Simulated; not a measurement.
# Simulated STM of Nb2NOF MXene, 2 layers, AB, part 2 of 2

Wanted: filled- and empty-state images of Nb2NOF MXene, 2 layers, AB.

Plane-wave DFT, LDA, built-in PAW (the session's first sound run).

So far. Step 2 (Relaxation): The lattice constant a goes from 3.079 to 3.109 Å.

### Step 3. Band densities for the images (continued)

Band density in the ca plane at fractional y = 0.333, with atoms of Nb and O and F within 0.2 Å of it.

Values in Å⁻³, 5 rows by 16 columns, each cell a mean:
```
0.00 0.00 0.00 0.00 0.00 0.00 0.05 0.24 0.16 0.06 0.07 0.07 0.01 0.04 0.03 0.09
0.00 0.00 0.00 0.00 0.00 0.00 0.12 0.33 0.25 0.05 0.34 0.34 0.01 0.20 0.07 0.07
0.00 0.00 0.00 0.00 0.00 0.00 0.05 0.24 0.16 0.06 0.08 0.08 0.01 0.04 0.03 0.09
0.00 0.00 0.00 0.00 0.00 0.00 0.01 0.08 0.06 0.07 0.06 0.01 0.00 0.01 0.09 0.11
0.00 0.00 0.00 0.00 0.00 0.00 0.01 0.07 0.06 0.07 0.06 0.01 0.00 0.01 0.10 0.11
```
Columns run along c (16.0 Å, from fractional 0.08 to 0.63 of the cell), rows up along a (3.1 Å). Atoms in or near the plane, at fractional coordinates: Nb at (0.34, 0.67), O at (0.45, 0.67), F at (0.55, 0.67).

By hand: a state at energy E under a flat barrier decays with κ = 0.512 √(barrier in eV) Å⁻¹. For the window at +0.8 V the mean barrier is 5.62 − (+0.40) = 5.22 eV, so κ = 1.17 Å⁻¹ for states at the zone centre; the fit gives 1.54 Å⁻¹. It is larger, as for states with momentum along the surface, which decay faster.

Over the biases and setpoints the corrugation runs from 0.0084 to 0.84 Å.

### Step 4. The same run with other settings

A run with a changed input: it repeats the earlier run that gave the images with kpoints.mp_grid.grid from [24, 24, 1] to [6, 6, 1]; its output block differs too.

File input.yaml:

```yaml
crystal:
  lattice:
    - [3.1090901428, 0.0, 0.0]
    - [-1.5545450714, 2.6925510463, 0.0]
    - [0.0, 0.0, 29.172068674]
  atoms:
    - { symbol: F, position: [0.3333333333, 0.6666666667, 0.2913746054] }
    - { symbol: Nb, position: [0.6666666667, 0.3333333333, 0.3380924666] }
    - { symbol: "N", position: [0.0, 0.0, 0.3741330142] }
    - { symbol: Nb, position: [0.3333333333, 0.6666666667, 0.4150447997] }
    - { symbol: O, position: [0.6666666667, 0.3333333333, 0.4505183152] }
    - { symbol: F, position: [0.6666666667, 0.3333333333, 0.5501897902] }
    - { symbol: Nb, position: [0.0, 0.0, 0.5962732581] }
    - { symbol: "N", position: [0.3333333333, 0.6666666667, 0.63254522] }
    - { symbol: Nb, position: [0.6666666667, 0.3333333333, 0.6735098902] }
    - { symbol: O, position: [0.0, 0.0, 0.7086253946] }
kpoints:
  mp_grid: { grid: [6, 6, 1] }
hamiltonian:
  xc: lda
scf:
  occupations: { method: fermi_dirac, width: 0.05 }
  convergence: { dr2_threshold: 1.0e-09 }
  n_extra_bands: 18
efield:
  axis: 3
  dipole_correction: true
  ramp_position: 0.97
  ramp_width: 0.06
output:
  band_densities: [{ e_range: [-2.0, 0] }, { e_range: [0, 2.0] }]
  write_potential: true
  write_density: true
  volumetric_format: npy
basis:
  ecutwfc: "600 eV"
```

The run is started by

```sh
dft run input.yaml --threads 2 --pin off --max-ram 3072MiB --backend cpu --events-out ev --progress --plain --runs-dir out
```

Run time: 8 s. Hardware: 2 threads of Intel Xeon Platinum 8488C (Sapphire Rapids), shared host; peak memory 0.76 GiB.

```tsv
quantity	this run	earlier run	difference
work function, upper face (eV)	5.796	5.620	0.18
work function, lower face (eV)	4.463	4.467	-0.0045
dipole along the normal (e·Å)	-0.06169	-0.05334	-0.0084
decay constant at -2 V (Å⁻¹)	1.480	1.431	0.049
corrugation at -2 V, setpoint from 2.5 Å (Å)	0.3709	0.3575	0.013
decay constant at +2 V (Å⁻¹)	1.285	1.108	0.18
corrugation at +2 V, setpoint from 2.5 Å (Å)	0.4324	0.2773	0.16
```

What moves beyond 0.01 in its unit (for the dipole 0.5 % and 5e-5 e·Å, for corrugations under 0.1 Å a tenth of their size): dipole along the normal (-0.00835 e·Å), decay constant at +2 V (+0.177 Å⁻¹), work function, upper face (+0.176 eV), corrugation at +2 V, setpoint from 2.5 Å (+0.155 Å) and decay constant at -2 V (+0.0491 Å⁻¹), among others.

The change shows in the results, which are not taken further.

### Step 5. The same run with other settings

Another changed input: it repeats the earlier run that gave the images with efield.dipole_correction from true to false and efield.amplitude to 0.05; its output block differs too.

input.yaml, as its differences from that of step 4:

```diff
@@ -17,3 +17,3 @@
 kpoints:
-  mp_grid: { grid: [6, 6, 1] }
+  mp_grid: { grid: [24, 24, 1] }
 hamiltonian:
@@ -26,5 +26,6 @@
   axis: 3
-  dipole_correction: true
+  dipole_correction: false
   ramp_position: 0.97
   ramp_width: 0.06
+  amplitude: 0.05
 output:
```

Wall time 66 s (2 threads); peak memory 1.8 GiB.

```tsv
quantity	this run	earlier run	difference
dipole along the normal (e·Å)	-0.04223	-0.05334	0.011
decay constant at -2 V (Å⁻¹)	1.438	1.431	0.0073
corrugation at -2 V, setpoint from 2.5 Å (Å)	0.3574	0.3575	-1.1e-4
decay constant at +2 V (Å⁻¹)	1.118	1.108	0.010
corrugation at +2 V, setpoint from 2.5 Å (Å)	0.2782	0.2773	9.5e-4
```

The applied field differs between the two, so the dipoles differ in any case.

With the dipole correction off, the periodic images add a field of their own to the typed one.

Besides the dipole, what moves beyond 0.01 in its unit (for the dipole 0.5 % and 5e-5 e·Å, for corrugations under 0.1 Å a tenth of their size): decay constant at +2 V (+0.0101 Å⁻¹).

These numbers are not those of the isolated slab.

### Step 6. Outcome

```
work function                                                         : 5.62 eV
filled states, sample bias -0.8 V, setpoint the mean density at 2.5 Å : corrugation 0.38 Å, highest over O
filled states, sample bias -0.8 V, setpoint the mean density at 4 Å   : corrugation 0.093 Å, highest over O
filled states, sample bias -2 V, setpoint the mean density at 2.5 Å   : corrugation 0.36 Å, highest over O
filled states, sample bias -2 V, setpoint the mean density at 4 Å     : corrugation 0.094 Å, highest over O
filled states, sample bias -3 V, setpoint the mean density at 2.5 Å   : corrugation 0.41 Å, highest over O
filled states, sample bias -3 V, setpoint the mean density at 4 Å     : corrugation 0.14 Å, highest over O
empty states, sample bias +0.8 V, setpoint the mean density at 2.5 Å  : corrugation 0.84 Å, highest over Nb
empty states, sample bias +0.8 V, setpoint the mean density at 4 Å    : corrugation 0.39 Å, highest over Nb
empty states, sample bias +2 V, setpoint the mean density at 2.5 Å    : corrugation 0.28 Å, highest over O
empty states, sample bias +2 V, setpoint the mean density at 4 Å      : corrugation 0.030 Å, highest over Nb
empty states, sample bias +3 V, setpoint the mean density at 2.5 Å    : corrugation 0.11 Å, highest over O
empty states, sample bias +3 V, setpoint the mean density at 4 Å      : corrugation 0.0084 Å, too flat to name a site
```

In words: The bright spots lie over O in the filled states and over Nb or, by bias and height, over O in the empty states, with corrugations from 0.0084 to 0.84 Å. Between 3 and 5 Å the density falls as exp(−2κz) with κ from 1.00 to 1.54 Å⁻¹, so the current drops by a factor of 7.4 to 22 per ångström. The Tersoff-Hamann model takes an s-wave tip and leaves out forces between tip and sample. Images nearer than 3 Å are at the edge of what it can describe. The main runs have no spin polarisation; a magnetic state could lie lower and would change these results. Spin-orbit coupling is left out. The MXene's terminations sit over the metal atoms of its far layer; the site over carbon or nitrogen, which some compounds prefer, was not run.

[Logs are printed without paths, hosts, clocks, repeated set-up lines and the standing remarks that a program may print on its own settings, such as how far it seeks lower states.]

[Hosts, paths, dates, database ids (printed as entryN), source tags and the programs' standing remarks are cut or masked in the printed files.]
